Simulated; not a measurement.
**Ag(111) / 4 layers Al(111) / Ag(111): conductance against the span of the density's k-mesh**

Aim: how far does the span of the density's k-mesh move the conductance of Ag(111) / 4 layers Al(111) / Ag(111), and what does each rung cost?

Main program and level: unnamed code; plane-wave DFT, PBE, PAW files; ballistic transport by layer matching (Landauer), zero bias.

## Step 1: Starting point

The cell holds 12 atoms: 8 Ag and 4 Al. Cell: a = 2.889 Å, b = 2.889 Å, c = 28.048 Å, α = 90.0°, β = 90.0°, γ = 120.0°. It derives from Ag and Al. Regions: lead, 8 atoms (8 Ag); films, 4 atoms (4 Al). The structure is stacked along c, and the current runs across the ab planes.

## Step 2: Rung 1

This rung of a ladder sets the span of the density's k-mesh to 8 Å, coarser than advised. Energies from -0.27 to 0.27 eV in steps of 0.036 eV cover the slope of the Fermi function at 300 K, so the program can form a conductance.

Contents of input.yaml:

```yaml
crystal:
  lattice:
    - [2.8893797293, 0.0, 0.0]
    - [-1.4446898646, 2.5022762467, 0.0]
    - [0.0, 0.0, 28.0476291493]
  atoms:
    - { symbol: Ag, position: [0.0, 0.0, 0.0420564722] }
    - { symbol: Ag, position: [0.3333333333, 0.6666666667, 0.1261694165] }
    - { symbol: Ag, position: [0.6666666667, 0.3333333333, 0.2102823609] }
    - { symbol: Ag, position: [0.0, 0.0, 0.2943953052] }
    - { symbol: Al, position: [0.3333333333, 0.6666666667, 0.3773388331] }
    - { symbol: Al, position: [0.6666666667, 0.3333333333, 0.4591129444] }
    - { symbol: Al, position: [0.0, 0.0, 0.5408870556] }
    - { symbol: Al, position: [0.3333333333, 0.6666666667, 0.6226611669] }
    - { symbol: Ag, position: [0.6666666667, 0.3333333333, 0.7056046948] }
    - { symbol: Ag, position: [0.0, 0.0, 0.7897176391] }
    - { symbol: Ag, position: [0.3333333333, 0.6666666667, 0.8738305835] }
    - { symbol: Ag, position: [0.6666666667, 0.3333333333, 0.9579435278] }
kpoints:
  mp_grid: { grid: [4, 4, 1] }
hamiltonian:
  xc: pbe
scf:
  occupations: { method: fermi_dirac, width: 0.1 }
output:
  transmission:
    leads: [[0, 1]]
    kmesh: [18, 18]
    e_range: [-0.27, 0.27]
    de: 0.036
```

The run is started by

```
> dft run input.yaml --threads 4 --pin off --max-ram 8192MiB --backend cpu --events-out ev --progress --plain --runs-dir out
```

Numbers of over 12 decimals in the logs are rounded to 6 here.

Output:

```text
Engine: dft, x86_64-unknown-linux-gnu
Pseudopotentials: kind: paw
Pseudopotential: Ag, paw, valence charge 19, recommended cutoff 420 eV (normal), Ag.paw
Pseudopotential: Al, paw, valence charge 3, recommended cutoff 420 eV (normal), Al.paw
Functional definition: PBE
  parameter kappa = 0.804
  parameter beta = 0.066725
  exchange = pbe_x(kappa = kappa, mu = beta*pi^2/3)
  correlation = pbe_c(beta = beta)
Crystal: 12 atoms, lattice volume = 202.785 Å³
Basis set: ecut = 420 eV, 3957 PW (Γ)
Bands: 99, of which v1, the nominal top of the filled ones, is band 82 counted from 1 (81 counted from 0)
Symmetry: 12 space group operations
Space group: P-3m1 (ITA 164), of the structure as read, at distance tolerance 5.9e-5 Å
k-points: 4 of 16
Non-local potential: Ag, projectors of the file, l = 0: 3, l = 1: 2, l = 2: 2, l = 3: 1
Non-local potential: Al, projectors of the file, l = 0: 2, l = 1: 2, l = 2: 1
PAW form: soft (Blöchl's): semilocal exchange-correlation on the pseudo side does not see the compensation charge
PAW one-centre angular grid: Ag, 590 points (default); XC on 64 Gauss nodes
PAW one-centre angular grid: Al, 110 points (default); XC on 64 Gauss nodes
Initial density: superposition of atomic densities (neutral atoms: chi_scale 0, normalization atom), corrected by the library's trained network
Initial wavefunctions: pseudopotential atomic-orbital guess
Functional: x = pbe(κ = 0.804, μ = 0.219515), c = pbe(β = 0.066725)
SCF iter   1: F=—  HF=-62873.437669 eV  |F-HF|=—  |Δ(HF+E_count)|=         —  Δρ=3.97e-3  dr2=6.76e-1  ethr=1.77e-3  ⟨swp⟩=6.0  Hψ=1365  notcnv=0  defer=11
preconditioner: auto → Kerker (q_TF=auto, 2.633 Å⁻¹)  [metal: Δε(μ)=0.123 eV  Ē_g=8.876 eV  σ=0.100 eV  W_gap=0.28  n_scr=64 (ndim 8)  ℏωp=26.1 eV  f_vac=0.000  D(μ)=3.61/eV (n_scr^D=16)]
SCF iter   2: F=—  HF=-62873.420513 eV  |F-HF|=—  |Δ(HF+E_count)|=   1.72e-2  Δρ=2.55e-3  dr2=4.37e-1  ethr=4.12e-4  ⟨swp⟩=1.5  Hψ=459  notcnv=0  defer=12
SCF iter   3: F=—  HF=-62873.402954 eV  |F-HF|=—  |Δ(HF+E_count)|=   1.76e-2  Δρ=1.05e-3  dr2=2.10e-2  ethr=2.67e-4  ⟨swp⟩=1.0  Hψ=372  notcnv=0  defer=12
SCF iter   4: F=—  HF=-62873.402314 eV  |F-HF|=—  |Δ(HF+E_count)|=   6.40e-4  Δρ=3.57e-4  dr2=2.02e-3  ethr=1.28e-5  ⟨swp⟩=1.0  Hψ=372  notcnv=0  defer=12
SCF iter   5: F=—  HF=-62873.402270 eV  |F-HF|=—  |Δ(HF+E_count)|=   4.37e-5  Δρ=9.69e-5  dr2=3.25e-4  ethr=1.23e-6  ⟨swp⟩=1.0  Hψ=372  notcnv=0  defer=12
SCF iter   6: F=—  HF=-62873.402279 eV  |F-HF|=—  |Δ(HF+E_count)|=   8.84e-6  Δρ=4.19e-5  dr2=6.00e-5  ethr=1.98e-7  ⟨swp⟩=1.0  Hψ=372  notcnv=0  defer=12
SCF iter   7: F=—  HF=-62873.402514 eV  |F-HF|=—  |Δ(HF+E_count)|=   2.35e-4  Δρ=1.86e-5  dr2=5.56e-6  ethr=3.66e-8  ⟨swp⟩=1.0  Hψ=373  notcnv=0  defer=12
SCF iter   8: F=—  HF=-62873.402514 eV  |F-HF|=—  |Δ(HF+E_count)|=   3.73e-7  Δρ=8.53e-6  dr2=7.65e-7  ethr=3.39e-9  ⟨swp⟩=1.5  Hψ=376  notcnv=0  defer=12
SCF iter   9: F=-62873.402514 eV  HF=-62873.402514 eV  |F-HF|=2.22e-8  |Δ(HF+E_count)|=   3.82e-8  Δρ=1.55e-6  dr2=2.58e-8  ethr=6.10e-11  ⟨swp⟩=7.8  Hψ=1179  notcnv=0
SCF 1 converged in 9 iterations: F = -62873.402514 eV  dr2 = 2.58e-8
  greatest PAW one-centre occupation: 1.000 electrons in one spin orbital (limit 2), on the Ag atom at site 8 (counted from 0), in its partial waves of l = 0
transmission: 132 of 1295 steps passed
transmission: 264 of 1295 steps passed
[...]
transmission: 1295 of 1295 steps passed
SCF converged after 9 iterations
Free energy (F): -62873.402514 eV
Harris-Foulkes:  -62873.402514 eV  (|F-HF|=2.22e-8)
Internal energy: -62873.277407 eV  (E = F + TS)
E sigma→0 (E₀):  -62873.339960 eV
Entropy (-TS):   -0.125107 eV (-10.426 meV/atom)
Fermi energy:    14.256900 eV
--- Per-component energies (eV) ---
  E_band       = -2230.945919
  E_kinetic    = 4311.717027
  E_local      = -121875.007641  (includes V_loc(G=0)·N_el)
  E_nonlocal   = 679.259939
  E_hartree    = 59977.178715
  E_xc         = -1639.659467
  E_vxc        = -1997.580897  (∫ρ·V_xc dr)
  E_paw        = -33083.578951  (= ΣΔE_a)
  E_vpaw       = -3303.659292  (= ΣTr[D̂ρ^β])
  E_aug_tail   = 0.002601  (compensation charges beyond the density's cutoff)
  E_ewald      = 28756.810370
  E_smearing   = -0.125107  (= −TS)
  E_closure    = -0.000000  (closes the sum)
  Σ components = -62873.402514   (vs F -62873.402514, Δ=0.00e0)
--- Band table (eV) ---
  k-point 0: bands = [... 78 lower, 11.1003, 11.1003, 11.2595, 11.2595, 11.5314, 13.1714, 13.4468, 16.0425, ... 13 higher]
  k-point 1: bands = [... 78 lower, 11.3175, 11.5236, 12.0830, 13.3524, 13.7263, 15.4393, 15.7437, 16.5673, ... 13 higher]
  k-point 2: bands = [... 78 lower, 13.4240, 13.7333, 14.2481, 14.5986, 14.8941, 15.2033, 15.3100, 15.6119, ... 13 higher]
  k-point 3: bands = [... 78 lower, 13.7008, 13.9409, 13.9449, 14.3601, 14.5373, 15.0458, 15.1478, 16.0214, ... 13 higher]
--- Transmission ---
  basis      : 61 plane waves across, 35 finite elements along
  points     : 37, standing for a mesh of 18 x 18
  filling    : by the input's occupations and mesh, since the crystals that have channels conduct as metals do. If one of these is a semiconductor, that mesh has misplaced its level
  energies   : 16 from -0.270000 to 0.270000 eV about the Fermi level, 0.036000 eV apart; the leads are filled to 0.000000 eV, and channels, transmission and decay are at 0.018000 eV
  crystal 0  : Ag1, at the sites [0, 1], period 2.3592 Å, over 18.87 Å; its Hamiltonian steps by up to 16.7 meV
    offset         : up to 0.0000 Å between an atom of the period and one for which it stands
    filled         : 24.5 meV under the level at which it is neutral
    channels       : 8.055556e-1 a spin
    conductance    : 8.6344e14 S/m² at 300 K; may be off by some 0.0 % by where its bands' edges are placed, 7.8 % from the k-mesh, 0.0 % from the distance to neutral
    slowest decay  : 0.0622 /Å at (0.0556, 0.0000)
  junction   : crystal 0 to crystal 0, 0.70 to 26.39 Å
    transmission   : 7.112961e-1 a spin
    conductance    : 7.6516e14 S/m² at 300 K (7.2495e14 on every other point, 7.6478e14 on every other energy)
    error estimate : 0.0 % from the energy spacing and 0.0 % from band edges of the leads and from resonances (wavevectors taken as independent; lower de), 9.0 % from the k-mesh, 1.0 % from the steps of its leads' Hamiltonians or their offsets (lay more layers), 0.4 % from the distance to neutral
    resistance     : 1.4871e-4 Ω µm² beyond half of each lead's own
```

It took 9.6 s on 4 threads of Intel Xeon Platinum 8488C (Sapphire Rapids), shared host; peak memory 0.64 GiB; 34 s of CPU time.

Reading the cycles: dr2 is the Hartree energy of the density residual (eV), the measure of convergence; HF is the Harris–Foulkes estimate of the energy, which meets the free energy F at convergence.

The run finished; it serves as a test, and its numbers are not taken as the result.

## Step 3: Rung 2

This rung of a ladder sets the span of the density's k-mesh to 12 Å, coarser than advised.

Edit input.yaml of step 2 so:

```diff
@@ -19,3 +19,3 @@
 kpoints:
-  mp_grid: { grid: [4, 4, 1] }
+  mp_grid: { grid: [5, 5, 1] }
 hamiltonian:
```

Output:

```text
[...]
Crystal: 12 atoms, lattice volume = 202.785 Å³
Basis set: ecut = 420 eV, 3957 PW (Γ)
Bands: 99, of which v1, the nominal top of the filled ones, is band 82 counted from 1 (81 counted from 0)
Symmetry: 12 space group operations
[...]
k-points: 5 of 25
[...]
SCF iter   1: F=—  HF=-62874.932711 eV  |F-HF|=—  |Δ(HF+E_count)|=         —  Δρ=2.12e-3  dr2=3.47e-2  ethr=1.77e-3  ⟨swp⟩=6.0  Hψ=1678  notcnv=0  defer=19
[...]
SCF iter   7: F=-62874.932119 eV  HF=-62874.932119 eV  |F-HF|=2.22e-8  |Δ(HF+E_count)|=   1.61e-7  Δρ=3.47e-6  dr2=3.67e-8  ethr=6.10e-11  ⟨swp⟩=8.0  Hψ=1792  notcnv=0
SCF 1 converged in 7 iterations: F = -62874.932119 eV  dr2 = 3.67e-8
[...]
transmission: 132 of 1295 steps passed
transmission: 264 of 1295 steps passed
[...]
transmission: 1295 of 1295 steps passed
SCF converged after 7 iterations
Free energy (F): -62874.932119 eV
[...]
Internal energy: -62874.831861 eV  (E = F + TS)
E sigma→0 (E₀):  -62874.881990 eV
Entropy (-TS):   -0.100259 eV (-8.355 meV/atom)
Fermi energy:    14.576360 eV
[...]
--- Band table (eV; the first three rows and the last of 5) ---
  k-point 0: bands = [... 78 lower, 11.1257, 11.1257, 11.2979, 11.2979, 11.5398, 13.2031, 13.4137, 16.0048, ... 13 higher]
  k-point 1: bands = [... 78 lower, 11.1672, 11.3399, 11.6732, 12.8459, 13.1672, 14.9053, 15.1222, 17.1148, ... 13 higher]
  k-point 2: bands = [... 78 lower, 12.4793, 12.7289, 12.9503, 13.6910, 13.8933, 14.6468, 15.3108, 15.8391, ... 13 higher]
  k-point 4: bands = [... 78 lower, 14.2706, 14.3131, 14.8884, 15.3815, 15.7144, 15.9081, 15.9940, 16.2842, ... 13 higher]
--- Transmission ---
  basis      : 61 plane waves across, 35 finite elements along
  points     : 37, standing for a mesh of 18 x 18
[...]
filled         : 261.0 meV over the level at which it is neutral
    channels       : 8.055556e-1 a spin
[...]
slowest decay  : 0.0970 /Å at (0.4444, 0.1111)
  junction   : crystal 0 to crystal 0, 0.70 to 26.39 Å
    transmission   : 6.634797e-1 a spin
[...]
resistance     : 2.4190e-4 Ω µm² beyond half of each lead's own
```

Wall time 9.1 s (4 threads); peak memory 0.72 GiB.

The run finished; it serves as a test, and its numbers are not taken as the result.

## Step 4: Rung 3

This rung of a ladder sets the span of the density's k-mesh to 18 Å.

Edit input.yaml of step 3 so:

```diff
@@ -19,3 +19,3 @@
 kpoints:
-  mp_grid: { grid: [5, 5, 1] }
+  mp_grid: { grid: [8, 8, 1] }
 hamiltonian:
```

Output:

```text
[...]
Crystal: 12 atoms, lattice volume = 202.785 Å³
Basis set: ecut = 420 eV, 3957 PW (Γ)
Bands: 99, of which v1, the nominal top of the filled ones, is band 82 counted from 1 (81 counted from 0)
Symmetry: 12 space group operations
[...]
k-points: 10 of 64
[...]
SCF iter   1: F=—  HF=-62874.513903 eV  |F-HF|=—  |Δ(HF+E_count)|=         —  Δρ=1.50e-3  dr2=7.71e-2  ethr=1.77e-3  ⟨swp⟩=5.6  Hψ=3391  notcnv=0  defer=36
[...]
SCF iter   9: F=-62874.514847 eV  HF=-62874.514847 eV  |F-HF|=1.53e-8  |Δ(HF+E_count)|=   1.89e-8  Δρ=1.28e-6  dr2=1.75e-8  ethr=6.10e-11  ⟨swp⟩=7.4  Hψ=3076  notcnv=0
SCF 1 converged in 9 iterations: F = -62874.514847 eV  dr2 = 1.75e-8
[...]
transmission: 132 of 1295 steps passed
transmission: 264 of 1295 steps passed
[...]
transmission: 1295 of 1295 steps passed
SCF converged after 9 iterations
Free energy (F): -62874.514847 eV
[...]
Internal energy: -62874.396688 eV  (E = F + TS)
E sigma→0 (E₀):  -62874.455768 eV
Entropy (-TS):   -0.118159 eV (-9.847 meV/atom)
Fermi energy:    14.271377 eV
[...]
--- Band table (eV; the first three rows and the last of 10) ---
  k-point 0: bands = [... 78 lower, 11.1174, 11.1174, 11.2965, 11.2965, 11.5365, 13.1986, 13.4195, 16.0136, ... 13 higher]
  k-point 1: bands = [... 78 lower, 11.1351, 11.1778, 11.3159, 12.1233, 12.4468, 14.0913, 14.1964, 16.4715, ... 13 higher]
  k-point 2: bands = [... 78 lower, 11.3542, 11.5210, 12.0825, 13.3500, 13.7242, 15.4258, 15.7481, 16.5049, ... 13 higher]
  k-point 9: bands = [... 78 lower, 13.3763, 13.9997, 15.0923, 15.1001, 15.9830, 16.3119, 16.5042, 16.5467, ... 13 higher]
--- Transmission ---
  basis      : 61 plane waves across, 35 finite elements along
  points     : 37, standing for a mesh of 18 x 18
[...]
filled         : 61.5 meV under the level at which it is neutral
    channels       : 8.055556e-1 a spin
[...]
slowest decay  : 0.0547 /Å at (0.0556, 0.0000)
  junction   : crystal 0 to crystal 0, 0.70 to 26.39 Å
    transmission   : 6.965752e-1 a spin
[...]
resistance     : 1.7890e-4 Ω µm² beyond half of each lead's own
```

Elapsed: 11 s, on 4 threads; peak memory 0.76 GiB.

Numbers from this step:

| Property | Result |
| --- | --- |
| free energy | -62874.5148 eV |
| energy at zero smearing | -62874.4558 eV |
| Fermi energy | 14.27 eV |
| cell area | 7.230 Å² |
| step of the lead's potential | 18.9 meV |
| ballistic conductance of the lead | 8.64e14 S/m² |
| estimated errors of the lead's conductance | 0, 7.8, 0.1 % (band edges, k-mesh, distance from neutral) |
| lead conductance per cell | 0.8061 G₀ |
| conductance of the junction | 7.48e14 S/m² |
| junction conductance per cell | 0.6982 G₀ |
| estimated errors of the junction's conductance | 0, 0, 8.5, 1.1, 0.6 % (energy step, band edges, k-mesh, leads' steps, distance from neutral) |
| area resistance that the stack adds (contact term taken off, spin by spin) | 0.1789 fΩ m² |

Per spin. Transmission, zone mean against energy, zero at the Fermi level:

| energy (eV) | transmission, zone mean |
| --- | --- |
| -0.270 | 0.741 |
| -0.234 | 0.739 |
| -0.198 | 0.735 |
| -0.162 | 0.729 |
| -0.126 | 0.717 |
| -0.090 | 0.705 |
| -0.054 | 0.702 |
| -0.018 | 0.699 |
| 0.018 | 0.697 |
| 0.054 | 0.695 |
| 0.090 | 0.693 |
| 0.126 | 0.691 |
| 0.162 | 0.688 |
| 0.198 | 0.683 |
| 0.234 | 0.677 |
| 0.270 | 0.671 |

The lead's potential steps by 19 meV from period to period, small in itself. The program estimates the junction's conductance to 8.5 % from the k-mesh, 0.6 % from the leads' distance from neutral and 1.1 % from their steps.

## Step 5: Rung 4

This rung of a ladder sets the span of the density's k-mesh to 27 Å.

Edit input.yaml of step 4 so:

```diff
@@ -19,3 +19,3 @@
 kpoints:
-  mp_grid: { grid: [8, 8, 1] }
+  mp_grid: { grid: [11, 11, 1] }
 hamiltonian:
```

Output:

```text
[...]
Crystal: 12 atoms, lattice volume = 202.785 Å³
Basis set: ecut = 420 eV, 3957 PW (Γ)
Bands: 99, of which v1, the nominal top of the filled ones, is band 82 counted from 1 (81 counted from 0)
Symmetry: 12 space group operations
[...]
k-points: 16 of 121
[...]
--- Transmission ---
  basis      : 61 plane waves across, 35 finite elements along
  points     : 37, standing for a mesh of 18 x 18
[...]
filled         : 115.4 meV over the level at which it is neutral
    channels       : 8.055556e-1 a spin
[...]
slowest decay  : 0.0859 /Å at (0.0556, 0.0000)
  junction   : crystal 0 to crystal 0, 0.70 to 26.39 Å
    transmission   : 6.932239e-1 a spin
[...]
resistance     : 1.8656e-4 Ω µm² beyond half of each lead's own
[key lines of the parts left out:]
SCF converged after 10 iterations
Free energy (F): -62874.583995 eV
Fermi energy:    14.384302 eV
```

Run time: 11 s. Hardware: 4 threads; peak memory 0.82 GiB.

Numbers from this step:

```yaml
free_energy: -62874.5840 eV
energy_at_zero_smearing: -62874.5342 eV
fermi_energy: 14.38 eV
step_of_the_lead_s_potential: 12.2 meV
ballistic_conductance_of_the_lead: 8.63e14 S/m²
estimated_errors_of_the_lead_s_conductance: 0, 7.8, 0 % (band edges, k-mesh, distance from neutral)
lead_conductance_per_cell: 0.8055 G₀
conductance_of_the_junction: 7.43e14 S/m²
junction_conductance_per_cell: 0.6938 G₀
estimated_errors_of_the_junction_s_conductance: 0, 0, 8.5, 0.9, 1 % (energy step, band edges, k-mesh, leads' steps, distance from neutral)
area_resistance_that_the_stack_adds_contact_term_taken_off_spin_by_spin: 0.1866 fΩ m²
```

Per spin. The transmission, zone mean by energy, zero at the Fermi level:

| energy (eV) | transmission, zone mean |
| --- | --- |
| -0.270 | 0.732 |
| -0.234 | 0.720 |
| -0.198 | 0.707 |
| -0.162 | 0.703 |
| -0.126 | 0.701 |
| -0.090 | 0.699 |
| -0.054 | 0.696 |
| -0.018 | 0.695 |
| 0.018 | 0.693 |
| 0.054 | 0.691 |
| 0.090 | 0.688 |
| 0.126 | 0.682 |
| 0.162 | 0.675 |
| 0.198 | 0.668 |
| 0.234 | 0.664 |
| 0.270 | 0.663 |

The conductance of the junction is 7.4e14 S/m², 0.63 % under the 7.5e14 S/m² of the last finished run, within the error estimates, leads' steps apart, of 8.5 and 8.5 %.

(Part 1 of 2 ends here.)

[Logs are printed without paths, hosts, clocks, repeated set-up lines and the standing remarks that a program may print on its own settings, such as how far it seeks lower states.]

[Hosts, paths, dates, database ids (printed as entryN), source tags and the programs' standing remarks are cut or masked in the printed files.]
